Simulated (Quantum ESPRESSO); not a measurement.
# 1T-BiTeI, 1 layer, stepped through the field along the normal, part 2 of 4

Wanted: a table for 1T-BiTeI, 1 layer against the field along the normal, and what can be fitted to it.

Quantum ESPRESSO 7.5; plane-wave DFT, PBE, GBRV ultrasoft pseudopotentials.

So far. Step 2 (Relaxing cell and ions of the reference):  The last row is no step: it is a fresh SCF in the final cell with a new plane-wave basis, +0 meV from the row before.

**3. SCF with pw.x, 0 V/Å**

The self-consistent run of this member.

Level of this step: plane-wave DFT, PBE, GBRV ultrasoft pseudopotentials (Quantum ESPRESSO 7.5).

m0.scf.in

```
&control
  prefix = 'm0.scf'
  outdir = './out'
  pseudo_dir = './pseudo'
  calculation = 'scf'
  tprnfor = .true.
  tefield = .true.
  dipfield = .true.
/
&system
  ibrav = 0
  nat = 3
  ntyp = 3
  ecutwfc = 40
  ecutrho = 200
  occupations = 'smearing'
  smearing = 'fd'
  degauss = 0.002
  edir = 3
  emaxpos = 0.97
  eopreg = 0.04
  eamp = 0.0
  nbnd = 20
/
&electrons
  conv_thr = 1e-09
  mixing_beta = 0.4
  electron_maxstep = 120
  mixing_mode = 'plain'
/
ATOMIC_SPECIES
  I   126.9045  i_pbe_v1.uspp.F.UPF
  Bi  208.9804  bi_pbe_v1.uspp.F.UPF
  Te  127.6000  te_pbe_v1.uspp.F.UPF
CELL_PARAMETERS angstrom
  4.34045472100000 0.00000000000000 0.00000000000000
  -2.17022736100000 3.75894405200000 0.00000000000000
  0.00000000000000 0.00000000000000 20.22564813900000
ATOMIC_POSITIONS crystal
  I   0.666666666700 0.333333333300 0.403895661200
  Bi  0.000000000000 0.000000000000 0.507030508300
  Te  0.333333333300 0.666666666700 0.592645459100
K_POINTS automatic
  6 6 1 0 0 0
```

The run is started by

```console
OMP_NUM_THREADS=1 mpirun -n 4 pw.x -nk 2 -in m0.scf.in > m0.scf.out
```

The log of the run:

```text
[banner, memory and clock lines left out]
Program PWSCF v.7.5 starts
[citation notice left out]

[...]
bravais-lattice index     =            0
     lattice parameter (alat)  =       8.2023  a.u.
     unit-cell volume          =    2226.8971 (a.u.)^3
     number of atoms/cell      =            3
     number of atomic types    =            3
     number of electrons       =        28.00
     number of Kohn-Sham states=           20
     kinetic-energy cutoff     =      40.0000  Ry
     charge density cutoff     =     200.0000  Ry
     scf convergence threshold =      1.0E-09
     mixing beta               =       0.4000
     number of iterations used =            8  plain     mixing
     Exchange-correlation= SLA  PW   PBE  PBE
                           (   1   4   3   4   0   0   0)

[...]
PseudoPot. # 1 for I  read from file:
     ./pseudo/i_pbe_v1.uspp.F.UPF
     Pseudo is Ultrasoft + core correction, Zval =  7.0
     Generated by new atomic code, or converted to UPF format
     Using radial grid of  893 points,  6 beta functions with:
                l(1) =   0
                l(2) =   0
                l(3) =   1
                l(4) =   1
                l(5) =   2
                l(6) =   2
     Q(r) pseudized with  8 coefficients,  rinner =    1.500   1.500   1.500
                                                       1.500   1.500

     PseudoPot. # 2 for Bi read from file:
     ./pseudo/bi_pbe_v1.uspp.F.UPF
     Pseudo is Ultrasoft + core correction, Zval = 15.0
     Generated by new atomic code, or converted to UPF format
     Using radial grid of  899 points,  6 beta functions with:
                l(1) =   0
                l(2) =   0
                l(3) =   1
                l(4) =   1
                l(5) =   2
                l(6) =   2
     Q(r) pseudized with  6 coefficients,  rinner =    1.000   1.000   1.000
                                                       1.000   1.000

     PseudoPot. # 3 for Te read from file:
     ./pseudo/te_pbe_v1.uspp.F.UPF
     Pseudo is Ultrasoft + core correction, Zval =  6.0
     Generated by new atomic code, or converted to UPF format
     Using radial grid of  891 points,  5 beta functions with:
                l(1) =   0
                l(2) =   0
                l(3) =   1
                l(4) =   1
                l(5) =   2
     Q(r) pseudized with  6 coefficients,  rinner =    1.800   1.800   1.800
                                                       1.800   1.800

     atomic species   valence    mass     pseudopotential
     I                 7.00   126.90450     I ( 1.00)
     Bi               15.00   208.98040     Bi( 1.00)
     Te                6.00   127.60000     Te( 1.00)

     No symmetry found

[...]
number of k points=    20  Fermi-Dirac smearing, width (Ry)=  0.0020
[...]
Dense  grid:   106433 G-vectors     FFT dimensions: (  40,  40, 180)

     Smooth grid:    76353 G-vectors     FFT dimensions: (  36,  36, 160)

     Check: negative core charge=   -0.000003

     Initial potential from superposition of free atoms

     starting charge      26.9996, renormalised to      28.0000

     negative rho (up, down):  4.656E-02 0.000E+00

     Adding external electric field

     Computed dipole along edir(3) :
        Dipole                0.2952 Ry au,          0.7503 Debye
        Dipole field          0.0017 Ry au,

        Potential amp.       -0.1222 Ry
        Total length         36.6921 bohr

     Starting wfcs are   17 randomized atomic wfcs +    3 random wfcs

     per-process dynamical memory:    57.8 Mb

     Self-consistent Calculation

     iteration #  1     ecut=    40.00 Ry     beta= 0.40
     Davidson diagonalization with overlap
     ethr =  1.00E-02,  avg # of iterations =  7.0

     negative rho (up, down):  4.453E-02 0.000E+00

     Adding external electric field

     Computed dipole along edir(3) :
        Dipole               -0.9844 Ry au,         -2.5022 Debye
        Dipole field         -0.0056 Ry au,

        Potential amp.        0.4077 Ry
        Total length         36.6921 bohr

     total energy              =    -277.34583815 Ry
     estimated scf accuracy    <       0.50635925 Ry

     iteration #  2     ecut=    40.00 Ry     beta= 0.40
[...]
negative rho (up, down):  4.483E-02 0.000E+00

[...]
Dipole                0.2023 Ry au,          0.5143 Debye
[...]
total energy              =    -277.17985802 Ry
     estimated scf accuracy    <       3.29718986 Ry

     iteration #  3     ecut=    40.00 Ry     beta= 0.40
[...]
negative rho (up, down):  4.466E-02 0.000E+00

[...]
Dipole                0.0474 Ry au,          0.1204 Debye
[...]
total energy              =    -277.49298959 Ry
     estimated scf accuracy    <       0.09777639 Ry

     iteration #  4     ecut=    40.00 Ry     beta= 0.40
[...]
negative rho (up, down):  4.476E-02 0.000E+00

[...]
Dipole                0.0717 Ry au,          0.1822 Debye
[...]
total energy              =    -277.50237575 Ry
     estimated scf accuracy    <       0.00292254 Ry

     iteration #  5     ecut=    40.00 Ry     beta= 0.40
[...]
negative rho (up, down):  4.501E-02 0.000E+00

[...]
Dipole                0.0658 Ry au,          0.1673 Debye
[...]
total energy              =    -277.50294985 Ry
     estimated scf accuracy    <       0.00075108 Ry

     iteration #  6     ecut=    40.00 Ry     beta= 0.40
[...]
negative rho (up, down):  4.507E-02 0.000E+00

[...]
Dipole                0.0640 Ry au,          0.1627 Debye
[...]
total energy              =    -277.50297348 Ry
     estimated scf accuracy    <       0.00007963 Ry

[...]
iteration #  9     ecut=    40.00 Ry     beta= 0.40
[...]
negative rho (up, down):  4.505E-02 0.000E+00

[...]
Dipole                0.0652 Ry au,          0.1658 Debye
[...]
total energy              =    -277.50299164 Ry
     estimated scf accuracy    <       0.00000008 Ry

     iteration # 10     ecut=    40.00 Ry     beta= 0.40
[...]
negative rho (up, down):  4.505E-02 0.000E+00

[...]
Dipole                0.0651 Ry au,          0.1656 Debye
[...]
total energy              =    -277.50299167 Ry
     estimated scf accuracy    <       0.00000001 Ry

     iteration # 11     ecut=    40.00 Ry     beta= 0.40
[...]
negative rho (up, down):  4.505E-02 0.000E+00

[...]
Dipole                0.0652 Ry au,          0.1657 Debye
[...]
total energy              =    -277.50299167 Ry
     estimated scf accuracy    <          4.0E-09 Ry

     iteration # 12     ecut=    40.00 Ry     beta= 0.40
[...]
negative rho (up, down):  4.505E-02 0.000E+00

[...]
Dipole                0.0651 Ry au,          0.1654 Debye
[...]
End of self-consistent calculation

          k = 0.0000 0.0000 0.0000 (  9503 PWs)   bands (ev):

   -24.4728 -24.4728 -24.4663 -24.4608 -24.4608 -14.5949 -13.2133 -10.0238
    -3.7328  -2.9454  -2.9454  -2.4055  -2.3089  -2.3089  -0.3105   0.3531
     0.3531   2.9543   3.3763   3.7924

          k = 0.0000 0.1925 0.0000 (  9536 PWs)   bands (ev):

   -24.4745 -24.4692 -24.4644 -24.4628 -24.4611 -14.3975 -13.0984 -10.2157
    -4.3004  -3.6688  -3.3673  -3.0610  -2.3669  -1.9790   0.0777   0.7210
     0.9139   3.2758   3.5706   4.0969

[...]
the Fermi energy is    -1.0137 ev

!    total energy              =    -277.50299167 Ry
     estimated scf accuracy    <          4.4E-10 Ry
     smearing contrib. (-TS)   =      -0.00000000 Ry
     internal energy E=F+TS    =    -277.50299167 Ry

     The total energy is F=E-TS. E is the sum of the following terms:
     one-electron contribution =    -677.37884525 Ry
     hartree contribution      =     344.60135931 Ry
     xc contribution           =    -127.41386935 Ry
     ewald contribution        =     182.68833972 Ry
     electric field correction =       0.00002390 Ry

     convergence has been achieved in  12 iterations

     negative rho (up, down):  4.505E-02 0.000E+00

     Forces acting on atoms (cartesian axes, Ry/au):

     atom    1 type  1   force =    -0.00000027   -0.00000020   -0.00349088
     atom    2 type  2   force =     0.00000060    0.00000040   -0.00030048
     atom    3 type  3   force =    -0.00000033   -0.00000020    0.00379135

     Total force =     0.005162     Total SCF correction =     0.000107

[...]
```

Run time: 26 s. Hardware: 4 MPI ranks of AMD EPYC 7B13 (Zen 3), shared host; peak memory 0.56 GiB.

This step gave:

| Item | Value |
| --- | --- |
| free energy | -3775.6205 eV |
| Fermi energy | -1.014 eV |
| dipole along the normal | 0.03444 e·Å |
| valence top, on the run's zero | -1.979 eV |
| conduction bottom, on the run's zero | -0.3105 eV |
| gap by band count | 1.669 eV |

**4. Electrostatic potential, 0 V/Å**

plot_num = 11 writes the bare and Hartree potential, from which vacuum levels or, in a crystal, the mean potential are read.

m0.pot.in

```
&inputpp
  prefix = 'm0.scf'
  outdir = './out'
  filplot = 'm0.pot.dat'
  plot_num = 11
/
```

The run is started by

```console
OMP_NUM_THREADS=1 mpirun -n 4 pp.x -in m0.pot.in > m0.pot.out
```

The log of the run:

```text
[banner, memory and clock lines left out]
Program POST-PROC v.7.5 starts

          URL

     ./out/m0.scf.save/

     IMPORTANT: XC functional enforced from input :
     Exchange-correlation= PBE
                           (   1   4   3   4   0   0   0)
     Any further DFT definition will be discarded
     Please, verify this is what you really want

     Check: negative core charge=   -0.000003

     negative rho (up, down):  4.505E-02 0.000E+00

     Adding external electric field

     Computed dipole along edir(3) :
        Dipole                0.0651 Ry au,          0.1654 Debye
        Dipole field          0.0004 Ry au,

        Potential amp.       -0.0269 Ry
        Total length         36.6921 bohr

     Calling punch_plot, plot_num =  11

     Adding external electric field

     Computed dipole along edir(3) :
        Dipole                0.0651 Ry au,          0.1654 Debye
        Dipole field          0.0004 Ry au,

        Potential amp.       -0.0269 Ry
        Total length         36.6921 bohr

     Writing data to file  m0.pot.dat
     Message from routine chdens:
     namelist plot not found or invalid, exiting
```

Wall time 2.1 s (4 MPI ranks); peak memory 0.24 GiB; 7.5 s of CPU time.

This step gave:

| Item | Value |
| --- | --- |
| slope of the potential above | 7.46e-5 eV/Å |
| upper vacuum line continued to the top atoms, over the valence top | 5.585 eV |
| slope of the potential below | -2.47e-5 eV/Å |
| lower vacuum line continued to the bottom atoms, over the valence top | 5.967 eV |
| vacuum level at the upper face over the valence top of the mesh | 5.585 eV |
| vacuum level at the lower face over the valence top of the mesh | 5.967 eV |

Electrostatic potential energy of an electron, with the sawtooth; zero at the highest filled level of the SCF mesh. The potential energy, planar mean by z:

z (Å), potential energy, planar mean (eV) and a bar from the least value:
```
      0.0        5.9 ##################
      0.5        6.0 ##################
      1.0        6.0 ##################
      1.5        6.0 ##################
      2.0        6.0 ##################
      2.5        6.0 ##################
      3.0        6.0 ##################
      3.5        6.0 ##################
      4.0        6.0 ##################
      4.5        6.0 ##################
      5.0        6.0 ##################
      5.5        5.9 ##################
      6.0        5.9 ##################
      6.5        5.6 ##################
      7.0        4.4 ################
      7.5       -1.0 ##########
      8.0       -8.6 ##
      8.5       -7.3 ###
      9.0       -0.6 ###########
      9.5       -1.9 #########
     10.0       -9.6 
     10.5      -10.0 
     11.0       -3.5 #######
     11.5        7.7 ####################
     12.0       16.3 ##############################
     12.5        8.9 ######################
     13.0        3.1 ###############
     13.5        4.9 #################
     14.0        5.4 ##################
     14.5        5.5 ##################
     15.0        5.6 ##################
     15.5        5.6 ##################
     16.0        5.6 ##################
     16.5        5.6 ##################
     17.0        5.6 ##################
     17.5        5.6 ##################
     18.0        5.6 ##################
     18.5        5.6 ##################
     19.0        5.6 ##################
     19.5        5.6 ##################
     20.0        5.8 ##################
```

[end of part 2 of 4]

[Logs are printed without paths, hosts, clocks, repeated set-up lines and the standing remarks that a program may print on its own settings, such as how far it seeks lower states.]

[Hosts, paths, dates, database ids (printed as entryN), source tags and the programs' standing remarks are cut or masked in the printed files.]

[Maps of the electrostatic potential energy from the unnamed code leave out the sawtooth potential of an applied field or a dipole correction, so their vacuum need not be flat; planar profiles and work functions include it.]
